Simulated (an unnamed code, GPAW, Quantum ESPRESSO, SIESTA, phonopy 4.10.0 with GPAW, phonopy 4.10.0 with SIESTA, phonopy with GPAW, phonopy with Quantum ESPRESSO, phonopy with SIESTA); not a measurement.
# BiB (Fm-3m): phonons from several programs, part 2 of 3

How far do programs and bases agree on the phonons of BiB (Fm-3m)?

Quantum ESPRESSO 7.5; DFT LDA, scalar-relativistic, plane waves, JTH PAW pseudopotentials (first level; the others are named where they enter).

So far, highest frequency (cm⁻¹): step 5 (force constants by phonopy, Quantum ESPRESSO LDA (own cell)) 381.

The structure was built from a prototype and need not be the compound's stable phase.

## 8. From forces to phonons, GPAW LDA (own cell)

Level of this step: DFT LDA, scalar-relativistic, plane waves, GPAW PAW setups (phonopy 4.10.0 with GPAW).

phonons.py reads:

```python
import numpy as np
import phonopy

ph = phonopy.load('phonopy_disp.yaml', produce_fc=False, is_nac=False)
f = np.load('forces.npy')
ph.forces = f - f.mean(axis=1, keepdims=True)
ph.produce_force_constants()
ph.symmetrize_force_constants()
ph.run_mesh([2, 2, 2], is_gamma_center=True)
for q, w, x in zip(ph.mesh.qpoints, ph.mesh.weights, ph.mesh.frequencies):
    print('q', np.round(q, 4), 'weight', w, 'THz', np.round(x, 3))
ph.run_mesh([15, 15, 15], is_gamma_center=True)
ph.run_thermal_properties(temperatures=[100, 300], cutoff_frequency=0.05)
for t, F, S, C in zip(*ph.thermal_properties.thermal_properties):
    print(f'T {t:.0f} K  F {F:.3f} kJ/mol  S {S:.3f} J/K/mol  Cv {C:.3f} J/K/mol')
```

Launch:

```bash
$ python phonons.py
```

The log of the run:

```text
q [0. 0. 0.] weight 1 THz [-0.    -0.     0.     7.005  7.005  7.005]
q [-0.5  0.   0. ] weight 4 THz [ 1.806  1.806  3.55   8.357  8.357 11.357]
q [-0.5 -0.5  0. ] weight 3 THz [2.077 2.077 3.452 8.012 8.012 9.024]
T 100 K  F 5.500 kJ/mol  S 26.619 J/K/mol  Cv 29.308 J/K/mol
T 300 K  F -4.573 kJ/mol  S 69.399 J/K/mol  Cv 45.861 J/K/mol
```

Numbers from this step:

```yaml
mean_frequency: 184.6 cm⁻¹
debye_temperature_second_moment: 399 K
logarithmic_mean_frequency: 147 cm⁻¹
highest_optical_zone_centre_mode_no_lo_to_term: 233.7 cm⁻¹
lowest_optical_zone_centre_mode: 233.7 cm⁻¹
lowest_mode_on_the_q_mesh_acoustic_ones_at_the_zone_centre_apart: 60.23 cm⁻¹
zero_point_energy_per_atom: 34.33 meV
heat_capacity_at_300_k: 22.93 J/(mol atoms K)
vibrational_entropy_at_300_k: 34.72 J/(mol atoms K)
```

No LO-TO term; unit eigenvectors of the mass-weighted matrix. The modes at Γ (shares of kinetic energy by element, %):

| mode | frequency (cm⁻¹) | symmetry | B % | Bi % |
| --- | --- | --- | --- | --- |
| 1 | 0.0 | T1u | 5 | 95 |
| 2 | 0.0 | T1u | 5 | 95 |
| 3 | 0.0 | T1u | 5 | 95 |
| 4 | 233.7 | T1u | 95 | 5 |
| 5 | 233.7 | T1u | 95 | 5 |
| 6 | 233.7 | T1u | 95 | 5 |

Frequencies (cm⁻¹) at each irreducible wavevector; negative means imaginary. Frequencies by wavevector:

| q (fractions) | star | mode 1 | mode 2 | mode 3 | mode 4 | mode 5 | mode 6 |
| --- | --- | --- | --- | --- | --- | --- | --- |
| 0 0 0 | 1 | 0 | 0 | 0 | 233.7 | 233.7 | 233.7 |
| -0.5 0 0 | 4 | 60.23 | 60.23 | 118.4 | 278.7 | 278.7 | 378.8 |
| -0.5 -0.5 0 | 3 | 69.27 | 69.27 | 115.2 | 267.2 | 267.2 | 301 |

Phonopy, no LO-TO term. Phonon branches along the path, in cm⁻¹:

| point | branch 1 | branch 2 | branch 3 | branch 4 | branch 5 | branch 6 |
| --- | --- | --- | --- | --- | --- | --- |
| Γ | 0 | 0 | 0 | 234 | 234 | 234 |
| halfway | 52 | 52 | 88 | 269 | 269 | 285 |
| X | 69 | 69 | 115 | 267 | 267 | 301 |
| halfway | 70 | 78 | 113 | 267 | 279 | 303 |
| U | 70 | 92 | 105 | 267 | 305 | 307 |
| jump to K | 70 | 92 | 105 | 267 | 305 | 307 |
| halfway | 50 | 61 | 93 | 253 | 285 | 318 |
| Γ | 0 | 0 | 0 | 234 | 234 | 234 |
| halfway | 43 | 43 | 86 | 257 | 257 | 314 |
| L | 60 | 60 | 118 | 279 | 279 | 379 |
| halfway | 68 | 81 | 110 | 273 | 290 | 348 |
| W | 82 | 96 | 96 | 282 | 301 | 301 |
| halfway | 76 | 79 | 110 | 274 | 281 | 304 |
| X | 69 | 69 | 115 | 267 | 267 | 301 |

The phonon branches as a text plot (rows in cm⁻¹):

```
    371 |                                       *****
    355 |                                     **     **
    339 |                    **              *
    324 |                 ***  **                      **
    308 |          ************  *          *            ********
    292 |      ****     *      ** *        *         ***** ***
    276 |     ******  **         *        *    *****************
    260 |   ***     ************* **     *  ***                 *
    245 |  **                    ****** ****
    229 |**                         ****
    213 |
    197 |
    182 |
    166 |
    150 |
    134 |
    118 |          ******                       ******        ***
    103 |       ***      *******             ***      ********
     87 |      *        **  **  **          *         ********
     71 |    **   **************  *        *       *******   ****
     55 |   *  ***            **** *     **  ********
     39 |  * **                  ****   *  **
     24 | ***                      **** ***
      8 |**                          ***
         Γ           X  U|K            Γ         L        W     X
```

The phonon density of states has structure finer than the step of the table below, so its rows give means over 20 cm⁻¹, whole bins alone (the curve runs from -10 to 399 cm⁻¹). Peaks (cm⁻¹: height): B 270.6: 0.083; Bi 67.2: 0.0695, 105.9: 0.0611.

Phonopy on the run's constants, 19x19x19 mesh, Gaussian sigma 2.9 cm-1. Phonon density of states against wavenumber; means over each step; values in 1/cm⁻¹/cell:

| wavenumber (cm⁻¹) | B | Bi |
| --- | --- | --- |
| 0 | 2.7e-6 | 9.0e-5 |
| 20 | 8.5e-5 | 0.00205 |
| 40 | 2.7e-4 | 0.0108 |
| 60 | 5.3e-4 | 0.0481 |
| 80 | 3.7e-4 | 0.0391 |
| 100 | 1.5e-4 | 0.0373 |
| 120 | 2.8e-5 | 0.0111 |
| 140 | 0 | 0 |
| 160 | 0 | 0 |
| 180 | 0 | 0 |
| 200 | 0 | 0 |
| 220 | 1.8e-5 | 1.2e-6 |
| 240 | 0.00454 | 1.6e-4 |
| 260 | 0.0333 | 4.4e-4 |
| 280 | 0.0478 | 5.3e-4 |
| 300 | 0.0268 | 2.0e-4 |
| 320 | 0.0165 | 6.3e-5 |
| 340 | 0.0125 | 2.8e-5 |
| 360 | 0.00612 | 6.0e-6 |
| 380 | 0.00112 | 0 |

Harmonic thermodynamic functions per atom, summed by phonopy over a mesh off the zone centre; melting is ignored. Thermodynamic functions:

| T (K) | F_vib (meV/atom) | S (J/mol-atom/K) | C_V (J/mol-atom/K) |
| --- | --- | --- | --- |
| 0 | 34.33 | 0 | 0 |
| 50 | 33.4 | 5.407 | 8.538 |
| 100 | 28.49 | 13.32 | 14.66 |
| 200 | 7.86 | 25.79 | 20.88 |
| 300 | -23.74 | 34.72 | 22.93 |
| 400 | -63.36 | 41.44 | 23.77 |
| 500 | -109.2 | 46.8 | 24.18 |
| 600 | -160 | 51.23 | 24.41 |
| 700 | -215.1 | 55 | 24.55 |
| 800 | -273.9 | 58.28 | 24.64 |
| 900 | -335.8 | 61.19 | 24.7 |
| 1000 | -400.6 | 63.8 | 24.75 |

The highest mode goes from 381.2 cm⁻¹ in the first level to 378.8 cm⁻¹, in a cell 0.1 % smaller.

## 9. Side by side: Quantum ESPRESSO LDA JTH PAW 40 (own cell) and GPAW LDA 650 (own cell)

Modes are matched by rank at each shared wavevector, so modes of unlike symmetry can be paired where their order differs.

Worked out from the results:

| Property | Result |
| --- | --- |
| root-mean-square difference | 3.58 cm⁻¹ |
| largest difference | 6.24 cm⁻¹ |
| root-mean-square difference on the path | 2.9 cm⁻¹ |
| largest difference on the path | 6.2 cm⁻¹ |

The 12 of 15 modes that differ most. Frequencies side by side:

| q (reciprocal lattice) | mode | Quantum ESPRESSO LDA JTH PAW 40 (own cell) (cm⁻¹) | GPAW LDA 650 (own cell) (cm⁻¹) |
| --- | --- | --- | --- |
| 0 0 0 | 4 | 239.9 | 233.7 |
| 0 0 0 | 5 | 239.9 | 233.7 |
| 0 0 0 | 6 | 239.9 | 233.7 |
| -0.5 0 0 | 1 | 61.08 | 60.23 |
| -0.5 0 0 | 2 | 61.08 | 60.23 |
| -0.5 0 0 | 4 | 282.6 | 278.7 |
| -0.5 0 0 | 5 | 282.6 | 278.7 |
| -0.5 0 0 | 6 | 381.2 | 378.8 |
| -0.5 -0.5 0 | 1 | 68.74 | 69.27 |
| -0.5 -0.5 0 | 4 | 271.4 | 267.2 |
| -0.5 -0.5 0 | 5 | 271.4 | 267.2 |
| -0.5 -0.5 0 | 6 | 302.8 | 301 |

Lines: Quantum ESPRESSO LDA JTH PAW 40 (own cell). The phonon branches at the labelled points (cm⁻¹):

| point | branch 1 | branch 2 | branch 3 | branch 4 | branch 5 | branch 6 |
| --- | --- | --- | --- | --- | --- | --- |
| Γ | 0 | 0 | 0 | 240 | 240 | 240 |
| halfway | 51 | 51 | 89 | 274 | 274 | 288 |
| X | 69 | 69 | 115 | 271 | 271 | 303 |
| halfway | 70 | 77 | 113 | 271 | 283 | 305 |
| U | 70 | 92 | 105 | 271 | 308 | 310 |
| K | 70 | 92 | 105 | 271 | 308 | 310 |
| halfway | 51 | 61 | 93 | 258 | 290 | 322 |
| Γ | 0 | 0 | 0 | 240 | 240 | 240 |
| halfway | 44 | 44 | 86 | 262 | 262 | 318 |
| L | 61 | 61 | 118 | 283 | 283 | 381 |
| halfway | 68 | 81 | 110 | 276 | 293 | 350 |
| W | 82 | 96 | 96 | 285 | 304 | 304 |
| halfway | 76 | 78 | 110 | 278 | 284 | 306 |
| X | 69 | 69 | 115 | 271 | 271 | 303 |

The same for GPAW LDA 650 (own cell):

| point | branch 1 | branch 2 | branch 3 | branch 4 | branch 5 | branch 6 |
| --- | --- | --- | --- | --- | --- | --- |
| Γ | 0 | 0 | 0 | 234 | 234 | 234 |
| X | 69 | 69 | 115 | 267 | 267 | 301 |
| U | 70 | 92 | 105 | 267 | 305 | 307 |
| K | 70 | 92 | 105 | 267 | 305 | 307 |
| Γ | 0 | 0 | 0 | 234 | 234 | 234 |
| L | 60 | 60 | 118 | 279 | 279 | 379 |
| W | 82 | 96 | 96 | 282 | 301 | 301 |
| X | 69 | 69 | 115 | 267 | 267 | 301 |

The first set of phonon branches as a text plot (rows in cm⁻¹):

```
    373 |                                       *****
    357 |                                     **     **
    341 |                    **              *
    326 |                 ***  **           *          **
    310 |          ************  *                       ********
    294 |      ****     *      ** *        *         ****  ***
    278 |     **************     * *      *   *******************
    262 |   ***             ***** ***    * ***
    246 |****                    **********
    230 |
    214 |
    199 |
    183 |
    167 |
    151 |
    135 |
    119 |          *****                        ******        ***
    103 |       ***     ********             ***      ********
     87 |      *        **  **  **          *         ********
     71 |    **   **************  *        *       *******   ****
     56 |   *  ***            **** *     **  ********
     40 |  * **                  ****   *  **
     24 | ***                      **** ***
      8 |**                          ***
         Γ           X   K             Γ         L        W     X
```

Differences on the mesh leave out the acoustic modes at Γ and count each listed wavevector once.

The largest difference on the solved modes is 6.2 cm⁻¹, 1.6 % of the first level's highest frequency, between 240 and 234 cm⁻¹ as paired by rank.

## 10. The level's own cell, SIESTA LDA TZP

A level has its own equilibrium cell, which is sought here; levels that aren't relaxed below take the first one's cell. Strictly confined atomic orbitals (TZP) keep the basis small; forces then carry an error of the basis and a ripple from the real-space grid.

This step: DFT LDA, numerical atomic orbitals (TZP), PseudoDojo norm-conserving pseudopotentials converted to PSML (SIESTA 5.4.2).

relax.py reads:

```python
import os
import numpy as np
from ase.io import read, write
from ase.units import Rydberg
from ase.calculators.siesta import Siesta
from ase.calculators.siesta.parameters import Species
from ase.constraints import FixSymmetry
from ase.optimize import BFGS
from ase.filters import FrechetCellFilter

def calculator(label):
    return Siesta(label='siesta', directory=label, command='mpirun -n 4 siesta < PREFIX.fdf > PREFIX.out', xc='PW92', basis_set='TZP',
                  energy_shift=0.01 * Rydberg, mesh_cutoff=800 * Rydberg, spin='non-polarized', pseudo_path=os.path.abspath('pseudo'), symlink_pseudos=True,
                  species=[Species(symbol=e, basis_set='TZP', pseudopotential=e + '.psml') for e in ['B', 'Bi']],
                  fdf_arguments={'kgrid.MonkhorstPack': ['14 0 0 0.0', '0 14 0 0.0', '0 0 14 0.0'], 'SCF.DM.Tolerance': 1e-6, 'MaxSCFIterations': 200, 'SCF.MustConverge': True,
                                 'ElectronicTemperature': '0.1 eV', 'SCF.Mixer.Weight': 0.2, 'SCF.Mixer.History': 8, 'Diag.ParallelOverK': True,
                                 'Grid.CellSampling': ['0.5 0.5 0.0', '0.5 0.0 0.5', '0.0 0.5 0.5']})

atoms = read('POSCAR')
atoms.set_constraint(FixSymmetry(atoms, symprec=1e-3))
atoms.calc = calculator('relax')
opt = BFGS(FrechetCellFilter(atoms), trajectory='relax.traj')
if not opt.run(fmax=0.002, steps=80):
    raise RuntimeError('relaxation not converged')
print('cell', atoms.cell.cellpar().round(4), 'volume per atom', round(atoms.get_volume() / len(atoms), 4))
```

POSCAR reads:

```
B  Bi
 1.0000000000000000
     0.0000000000000000    2.5813155999999977    2.5813155999999982
     2.5813155999999990    0.0000000000000000    2.5813155999999986
     2.5813155999999990    2.5813155999999982    0.0000000000000000
 B   Bi 
   1   1
Direct
  0.0000000000000000  0.0000000000000000  0.0000000000000000
  0.4999999999999999  0.5000000000000000  0.5000000000000000
```

Launch:

```bash
$ python relax.py
```

The log of the run:

```text
[clock times left out]
Step          Energy          fmax
BFGS:    0    -2306.362142        0.129202
BFGS:    1    -2306.362770        0.099760
BFGS:    2    -2306.363701        0.000930
cell [ 3.6653  3.6653  3.6653 60.     60.     60.    ] volume per atom 17.41
```

Hardware: 4 MPI ranks of AMD EPYC 9R45, shared host.

Relaxation path:

| step | energy less that of the first step (eV) | volume (Å³) |
| --- | --- | --- |
| 1 | 0.0000 | 34.40 |
| 2 | -0.0006 | 34.49 |
| 3 | -0.0016 | 34.82 |

| conventional cell, symmetrised | before | after | change |
| --- | --- | --- | --- |
| a (Å) | 5.163 | 5.184 | +0.4 % |
| b (Å) | 5.163 | 5.184 | +0.4 % |
| c (Å) | 5.163 | 5.184 | +0.4 % |
| volume (Å³/atom) | 17.20 | 17.41 | +1.2 % |

The relaxed structure:

```cif
data_structure
_symmetry_space_group_name_H-M 'P 1'
_symmetry_Int_Tables_number 1
_cell_length_a 3.6653
_cell_length_b 3.6653
_cell_length_c 3.6653
_cell_angle_alpha 60.000
_cell_angle_beta 60.000
_cell_angle_gamma 60.000
_cell_volume 34.82
loop_
_atom_site_label
_atom_site_type_symbol
_atom_site_fract_x
_atom_site_fract_y
_atom_site_fract_z
_atom_site_occupancy
B1 B 0.00000 0.00000 0.00000 1
Bi2 Bi 0.50000 0.50000 0.50000 1
```

Worked out from the results:

* volume per atom: 17.41 Å³

Its volume is 1.2 % above that of the first level.

## 11. Displaced cells, SIESTA LDA TZP (own cell)

forces.py reads:

```python
import os
import numpy as np
from ase.io import read, write
from ase.units import Rydberg
from ase.calculators.siesta import Siesta
from ase.calculators.siesta.parameters import Species
from glob import glob

def calculator(label):
    return Siesta(label='siesta', directory=label, command='mpirun -n 4 siesta < PREFIX.fdf > PREFIX.out', xc='PW92', basis_set='TZP',
                  energy_shift=0.01 * Rydberg, mesh_cutoff=800 * Rydberg, spin='non-polarized', pseudo_path=os.path.abspath('pseudo'), symlink_pseudos=True,
                  species=[Species(symbol=e, basis_set='TZP', pseudopotential=e + '.psml') for e in ['B', 'Bi']],
                  fdf_arguments={'kgrid.MonkhorstPack': ['6 0 0 0.0', '0 6 0 0.0', '0 0 6 0.0'], 'SCF.DM.Tolerance': 1e-6, 'MaxSCFIterations': 200, 'SCF.MustConverge': True,
                                 'ElectronicTemperature': '0.1 eV', 'SCF.Mixer.Weight': 0.2, 'SCF.Mixer.History': 8, 'Diag.ParallelOverK': True,
                                 'Grid.CellSampling': ['0.5 0.5 0.0', '0.5 0.0 0.5', '0.0 0.5 0.5']})

forces = []
for name in sorted(glob('POSCAR-*')):
    atoms = read(name, format='vasp')
    atoms.calc = calculator(name.replace('POSCAR', 'disp'))
    forces.append(atoms.get_forces())
    print(name, 'energy', round(atoms.get_potential_energy(), 6), 'eV  largest force', round(float(abs(forces[-1]).max()), 5), 'eV/A', flush=True)
np.save('forces.npy', np.array(forces))
```

POSCAR reads:

```
B  Bi
 1.0000000000000000
     0.0000000000000000    2.5917908999999990    2.5917908999999995
     2.5917909000000003    0.0000000000000000    2.5917908999999999
     2.5917909000000003    2.5917908999999995    0.0000000000000000
 B   Bi 
   1   1
Direct
  0.0000000000000000  0.0000000000000000  0.0000000000000000
  0.5000000000000002  0.4999999999999998  0.5000000000000002
```

displace.py reads:

```python
import phonopy
from phonopy.interface.calculator import read_crystal_structure, write_supercells_with_displacements

cell, info = read_crystal_structure('POSCAR', interface_mode='vasp')
ph = phonopy.Phonopy(cell, supercell_matrix=[2, 2, 2], primitive_matrix='P')
ph.generate_displacements(distance=0.02)
write_supercells_with_displacements('vasp', ph.supercell, ph.supercells_with_displacements)
ph.save('phonopy_disp.yaml')
print(len(ph.supercells_with_displacements), 'displaced supercells of', len(ph.supercell), 'atoms')
```

Launch:

```bash
$ python displace.py
$ python forces.py
```

The log of the run:

```text
POSCAR-001 energy -18450.657751 eV  largest force 0.043 eV/A
POSCAR-002 energy -18450.657212 eV  largest force 0.08131 eV/A
```

Numbers from this step:

* net force left over, by displaced cell: 7.00e-5, 1.00e-5 eV/Å

The largest force components lie between 0.043 and 0.081 eV/Å.

## 12. From forces to phonons, SIESTA LDA TZP (own cell)

phonons.py is that of step 8.

Launch:

```bash
$ python phonons.py
```

The log of the run:

```text
q [0. 0. 0.] weight 1 THz [-0.    -0.     0.     6.598  6.598  6.598]
q [-0.5  0.   0. ] weight 4 THz [ 1.842  1.842  3.584  7.935  7.935 10.894]
q [-0.5 -0.5  0. ] weight 3 THz [2.039 2.039 3.536 7.585 7.585 8.484]
T 100 K  F 5.253 kJ/mol  S 26.800 J/K/mol  Cv 30.086 J/K/mol
T 300 K  F -4.950 kJ/mol  S 70.285 J/K/mol  Cv 46.187 J/K/mol
```

Worked out from the results:

| Item | Value |
| --- | --- |
| mean frequency | 177.7 cm⁻¹ |
| Debye temperature (second moment) | 381 K |
| logarithmic mean frequency | 143.9 cm⁻¹ |
| highest optical zone-centre mode (no LO-TO term) | 220.1 cm⁻¹ |
| lowest optical zone-centre mode | 220.1 cm⁻¹ |
| lowest mode on the q mesh (acoustic ones at the zone centre apart) | 61.45 cm⁻¹ |
| zero-point energy per atom | 33.04 meV |
| heat capacity at 300 K | 23.10 J/(mol atoms K) |
| vibrational entropy at 300 K | 35.16 J/(mol atoms K) |

No LO-TO term; unit eigenvectors of the mass-weighted matrix. The modes at Γ (shares of kinetic energy by element, %):

| mode | frequency (cm⁻¹) | symmetry | B % | Bi % |
| --- | --- | --- | --- | --- |
| 1 | 0.0 | T1u | 5 | 95 |
| 2 | 0.0 | T1u | 5 | 95 |
| 3 | 0.0 | T1u | 5 | 95 |
| 4 | 220.1 | T1u | 95 | 5 |
| 5 | 220.1 | T1u | 95 | 5 |
| 6 | 220.1 | T1u | 95 | 5 |

[end of part 2 of 3]

[Host names and launcher messages were left out of these logs when they were recorded.]

[Logs are printed without paths, hosts, clocks, repeated set-up lines and the standing remarks that a program may print on its own settings, such as how far it seeks lower states.]

[Hosts, paths, dates, database ids (printed as entryN), source tags and the programs' standing remarks are cut or masked in the printed files.]
